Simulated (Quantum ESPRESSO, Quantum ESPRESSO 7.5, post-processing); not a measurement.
# H-GeGe-H chair, 1 layer: a series in the share of short-range exact exchange

What law, if any, do the results for H-GeGe-H chair, 1 layer follow against the share of short-range exact exchange?

Calculated with Quantum ESPRESSO 7.5; plane-wave DFT, PBE, SG15 norm-conserving pseudopotentials (geometry by pw.x at PBE, GBRV ultrasoft).

Most raw output is cut from this account.

## 1. Set-up

The cell holds 4 atoms: 2 H and 2 Ge. Cell: a = 3.960 Å, b = 3.960 Å, c = 18.820 Å, α = 90.0°, β = 90.0°, γ = 120.0°. Vacuum lies along c.

Set-up: Cell and atoms are relaxed under PBE (GBRV files) and held. Screened hybrids with norm-conserving files, screening 0.106 per bohr, fixed occupations, a 9×9×1 mesh with exchange on 3×3×1 q points. Levels count from the potential in the middle of the vacuum.

Members 0.15, 0.2 and 0.25 took the same steps and show in the table alone.

This sheet is a model structure: its symmetry is held, and its stability is not tested here.

## 2. Variable-cell relaxation of the reference

What the set-up leaves free in this member is relaxed.

ref.relax.in reads:

```
&control
  prefix = 'ref.relax'
  outdir = './out'
  pseudo_dir = './pseudo'
  nstep = 80
  forc_conv_thr = 0.0004
  calculation = 'vc-relax'
  etot_conv_thr = 1e-06
/
&system
  ibrav = 0
  nat = 4
  ntyp = 2
  ecutwfc = 50
  ecutrho = 250
  occupations = 'smearing'
  smearing = 'fd'
  degauss = 0.004
/
&electrons
  conv_thr = 1e-09
  mixing_beta = 0.4
  electron_maxstep = 120
  mixing_mode = 'plain'
/
&ions
/
&cell
  cell_dofree = '2Dxy'
  press_conv_thr = 0.3
/
ATOMIC_SPECIES
  H   1.0080  h_pbe_v1.4.uspp.F.UPF
  Ge  72.6300  ge_pbe_v1.4.uspp.F.UPF
CELL_PARAMETERS angstrom
  3.96000000000000 0.00000000000000 0.00000000000000
  -1.98000000000000 3.42946059898638 0.00000000000000
  0.00000000000000 0.00000000000000 18.82000000000000
ATOMIC_POSITIONS crystal
  H   0.666666666700 0.333333333300 0.398512221041
  Ge  0.666666666700 0.333333333300 0.478746014878
  Ge  0.333333333300 0.666666666700 0.521253985122
  H   0.333333333300 0.666666666700 0.601487778959
K_POINTS automatic
  12 12 1 0 0 0
```

Launch:

```sh
OMP_NUM_THREADS=1 mpirun -n 4 pw.x -nk 4 -in ref.relax.in > ref.relax.out
```

Elapsed: 4.4 min, on 4 MPI ranks of Arm Neoverse V1, shared host; peak memory 0.79 GiB.

Relaxation path:

```csv
step,energy less that of the first step (eV),largest force (eV/Å),volume (Å³)
1,0.0000,0.7253,255.59
2,-0.0258,0.1726,256.28
3,-0.0332,0.0914,257.44
4,-0.0387,0.1595,258.72
5,-0.0455,0.1809,260.64
6,-0.0530,0.1777,263.54
7,-0.0580,0.1621,267.27
8,-0.0590,0.1169,268.17
9,-0.0602,0.1019,268.93
10,-0.0610,0.1110,269.17
11,-0.0615,0.0668,269.30
12,-0.0617,0.0194,269.38
13,-0.0617,0.0025,269.44
14,-0.0617,0.0001,269.46
15,-0.0635,0.0002,269.46
```

```csv
cell as run,before,after,change
a (Å),3.960,4.066,+2.7 %
b (Å),3.960,4.066,+2.7 %
```

The atoms that moved most (Å, along periodic axes as changes of fractional coordinates times the final cell, across vacuum about the mean position):

```csv
atom,dx,dy,dz,length
Ge2,0.000,0.000,0.032,0.032
Ge3,0.000,0.000,-0.032,0.032
H1,0.000,0.000,-0.009,0.009
H4,0.000,0.000,0.009,0.009
```

 The last row is no step: it is a fresh SCF in the final cell with a new plane-wave basis, -2 meV from the row before.

This step gave:

| Item | Value |
| --- | --- |
| free energy | -5845.0788 eV |
| Fermi energy | -2.136 eV |

## 3. Self-consistent run, 0

The self-consistent run of this member.

Level of this step: plane-wave DFT, PBE, SG15 norm-conserving pseudopotentials (Quantum ESPRESSO 7.5).

m0.scf.in reads:

```
&control
  prefix = 'm0.scf'
  outdir = './out'
  pseudo_dir = './pseudo'
  calculation = 'scf'
  tprnfor = .true.
/
&system
  ibrav = 0
  nat = 4
  ntyp = 2
  ecutwfc = 60
  ecutrho = 240
  occupations = 'fixed'
  nbnd = 18
/
&electrons
  conv_thr = 1e-08
  mixing_beta = 0.6
  electron_maxstep = 120
/
ATOMIC_SPECIES
  H   1.0080  H_ONCV_PBE-1.2.upf
  Ge  72.6300  Ge_ONCV_PBE-1.2.upf
CELL_PARAMETERS angstrom
  4.06604530200000 0.00000000000000 0.00000000000000
  -2.03302265100000 3.52129852500000 0.00000000000000
  0.00000000000000 0.00000000000000 18.82000000000000
ATOMIC_POSITIONS crystal
  H   0.666666666700 0.333333333300 0.398011510800
  Ge  0.666666666700 0.333333333300 0.480455740500
  Ge  0.333333333300 0.666666666700 0.519544259500
  H   0.333333333300 0.666666666700 0.601988489200
K_POINTS automatic
  9 9 1 0 0 0
```

Launch:

```sh
OMP_NUM_THREADS=1 mpirun -n 4 pw.x -nk 4 -in m0.scf.in > m0.scf.out
```

Run time: 17 s. Hardware: 4 MPI ranks; peak memory 0.53 GiB.

This step gave:

- free energy: -3883.8093 eV
- valence top, on the run's zero: -2.220 eV
- conduction bottom, on the run's zero: -1.174 eV
- gap by band count: 1.046 eV

## 4. Electrostatic potential, 0

plot_num = 11 writes the bare and Hartree potential, from which vacuum levels or, in a crystal, the mean potential are read.

m0.pot.in reads:

```
&inputpp
  prefix = 'm0.scf'
  outdir = './out'
  filplot = 'm0.pot.dat'
  plot_num = 11
/
```

Launch:

```sh
OMP_NUM_THREADS=1 mpirun -n 4 pp.x -in m0.pot.in > m0.pot.out
```

Run time: 0.8 s. Hardware: 4 MPI ranks; peak memory 0.09 GiB.

Numbers from this step:

```
potential in the middle of the vacuum, over the valence top : 4.928 eV
```

Electrostatic potential energy of an electron; zero at the highest filled level of the SCF mesh. Table of potential energy, planar mean by z:

z (Å), potential energy, planar mean (eV) and a bar from the least value:
```
      0.0       4.93 ##############################
      0.5       4.93 ##############################
      1.0       4.93 ##############################
      1.5       4.93 ##############################
      2.0       4.93 ##############################
      2.5       4.93 ##############################
      3.0       4.93 ##############################
      3.5       4.93 ##############################
      4.0       4.93 ##############################
      4.5       4.93 ##############################
      5.0       4.93 ##############################
      5.5       4.92 ##############################
      6.0       4.90 ##############################
      6.5       4.79 ##############################
      7.0       4.31 ############################
      7.5       2.77 ########################
      8.0       2.54 ########################
      8.5      -0.93 ###############
      9.0      -5.81 ##
      9.5      -6.50 
     10.0      -4.16 ######
     10.5       0.49 ##################
     11.0       3.03 #########################
     11.5       3.32 ##########################
     12.0       4.57 #############################
     12.5       4.85 ##############################
     13.0       4.91 ##############################
     13.5       4.92 ##############################
     14.0       4.93 ##############################
     14.5       4.93 ##############################
     15.0       4.93 ##############################
     15.5       4.93 ##############################
     16.0       4.93 ##############################
     16.5       4.93 ##############################
     17.0       4.93 ##############################
     17.5       4.93 ##############################
     18.0       4.93 ##############################
     18.5       4.93 ##############################
```

## 5. SCF with pw.x, 0.1

Level of this step: plane-wave DFT, screened hybrid with 0.1 exact exchange, SG15 norm-conserving pseudopotentials (Quantum ESPRESSO 7.5). input_dft overrides the functional of the files.

m1.scf.in is the input of step 3 with these lines changed:

```diff
@@ -1,3 +1,3 @@
 &control
-  prefix = 'm0.scf'
+  prefix = 'm1.scf'
   outdir = './out'
@@ -15,2 +15,8 @@
   nbnd = 18
+  input_dft = 'hse'
+  exx_fraction = 0.1
+  nqx1 = 3
+  nqx2 = 3
+  nqx3 = 1
+  ecutfock = 60
 /
```

Launch:

```sh
OMP_NUM_THREADS=1 mpirun -n 4 pw.x -nk 4 -in m1.scf.in > m1.scf.out
```

Run time: 1.7 min. Hardware: 4 MPI ranks; peak memory 5 GiB.

Read from the output:

| Item | Value |
| --- | --- |
| free energy | -3875.9055 eV |
| valence top, on the run's zero | -2.441 eV |
| conduction bottom, on the run's zero | -1.056 eV |
| gap by band count | 1.385 eV |

## 6. Ground state, 0.3

Level of this step: plane-wave DFT, screened hybrid with 0.3 exact exchange, SG15 norm-conserving pseudopotentials (Quantum ESPRESSO 7.5). input_dft overrides the functional of the files.

m5.scf.in is the input of step 5 with these lines changed:

```diff
@@ -1,3 +1,3 @@
 &control
-  prefix = 'm1.scf'
+  prefix = 'm5.scf'
   outdir = './out'
@@ -16,3 +16,3 @@
   input_dft = 'hse'
-  exx_fraction = 0.1
+  exx_fraction = 0.3
   nqx1 = 3
```

Launch:

```sh
OMP_NUM_THREADS=1 mpirun -n 4 pw.x -nk 4 -in m5.scf.in > m5.scf.out
```

The job ended after 2.6 min (4 MPI ranks; peak memory 5 GiB; 10 min of CPU time).

Read from the output:

- free energy: -3860.2172 eV
- valence top, on the run's zero: -2.911 eV
- conduction bottom, on the run's zero: -0.7927 eV
- gap by band count: 2.119 eV

## 7. Self-consistent run, 0.4

Level of this step: plane-wave DFT, screened hybrid with 0.4 exact exchange, SG15 norm-conserving pseudopotentials (Quantum ESPRESSO 7.5). input_dft overrides the functional of the files.

m6.scf.in is the input of step 6 with these lines changed:

```diff
@@ -1,3 +1,3 @@
 &control
-  prefix = 'm5.scf'
+  prefix = 'm6.scf'
   outdir = './out'
@@ -16,3 +16,3 @@
   input_dft = 'hse'
-  exx_fraction = 0.3
+  exx_fraction = 0.4
   nqx1 = 3
```

Launch:

```sh
OMP_NUM_THREADS=1 mpirun -n 4 pw.x -nk 4 -in m6.scf.in > m6.scf.out
```

Run time: 3 min. Hardware: 4 MPI ranks; peak memory 5 GiB; 12 min of CPU time.

This step gave:

```
free energy                          : -3852.4329 eV
valence top, on the run's zero       : -3.161 eV
conduction bottom, on the run's zero : -0.6495 eV
gap by band count                    : 2.511 eV
```

## 8. The series side by side

The series in one table:

```csv
"the share of short-range exact exchange (0.25 is HSE06, 0 is PBE)",gap on the mesh (eV),vacuum level over the valence top (eV)
0,1.046,4.928
0.1,1.385,5.131
0.15,1.562,5.235
0.2,1.743,5.342
0.25,1.929,5.451
0.3,2.119,5.561
0.4,2.511,5.79
```

## 9. A check by hand

A line through all members has gap = 1.023 + 3.665 α eV and misses single members by up to 0.022 eV; a gap of 1.55 eV, 0.5 above the first member's, would need α = (1.55 − 1.023)/3.665 = 0.14.

## 10. What came out

| Property | Result |
| --- | --- |
| gap at a share of 0.25 (HSE06) | 1.93 eV |
| gap on the mesh, at 0 and at 0.4 | 1.05, 2.51 eV |
| vacuum level over the valence top, at 0 and at 0.4 | 4.93, 5.79 eV |

**Reading.** The series holds 7 members; gap at a share of 0.25 (HSE06): 1.93 eV. From 0 to 0.4 the gap on the mesh rises from 1.05 to 2.51 eV. From 0 to 0.4 the vacuum level over the valence top rises from 4.93 to 5.79 eV. The valence top sinks by 2.16 eV and the gap opens by 3.67 eV per unit share, so the valence top carries 59 % of the opening. Gaps are those of the mesh; no spin-orbit coupling; the q mesh was not tested; the geometry stays that of PBE.

[Logs are printed without paths, hosts, clocks, repeated set-up lines and the standing remarks that a program may print on its own settings, such as how far it seeks lower states.]

[Hosts, paths, dates, database ids (printed as entryN), source tags and the programs' standing remarks are cut or masked in the printed files.]

[Maps of the electrostatic potential energy from the unnamed code leave out the sawtooth potential of an applied field or a dipole correction, so their vacuum need not be flat; planar profiles and work functions include it.]
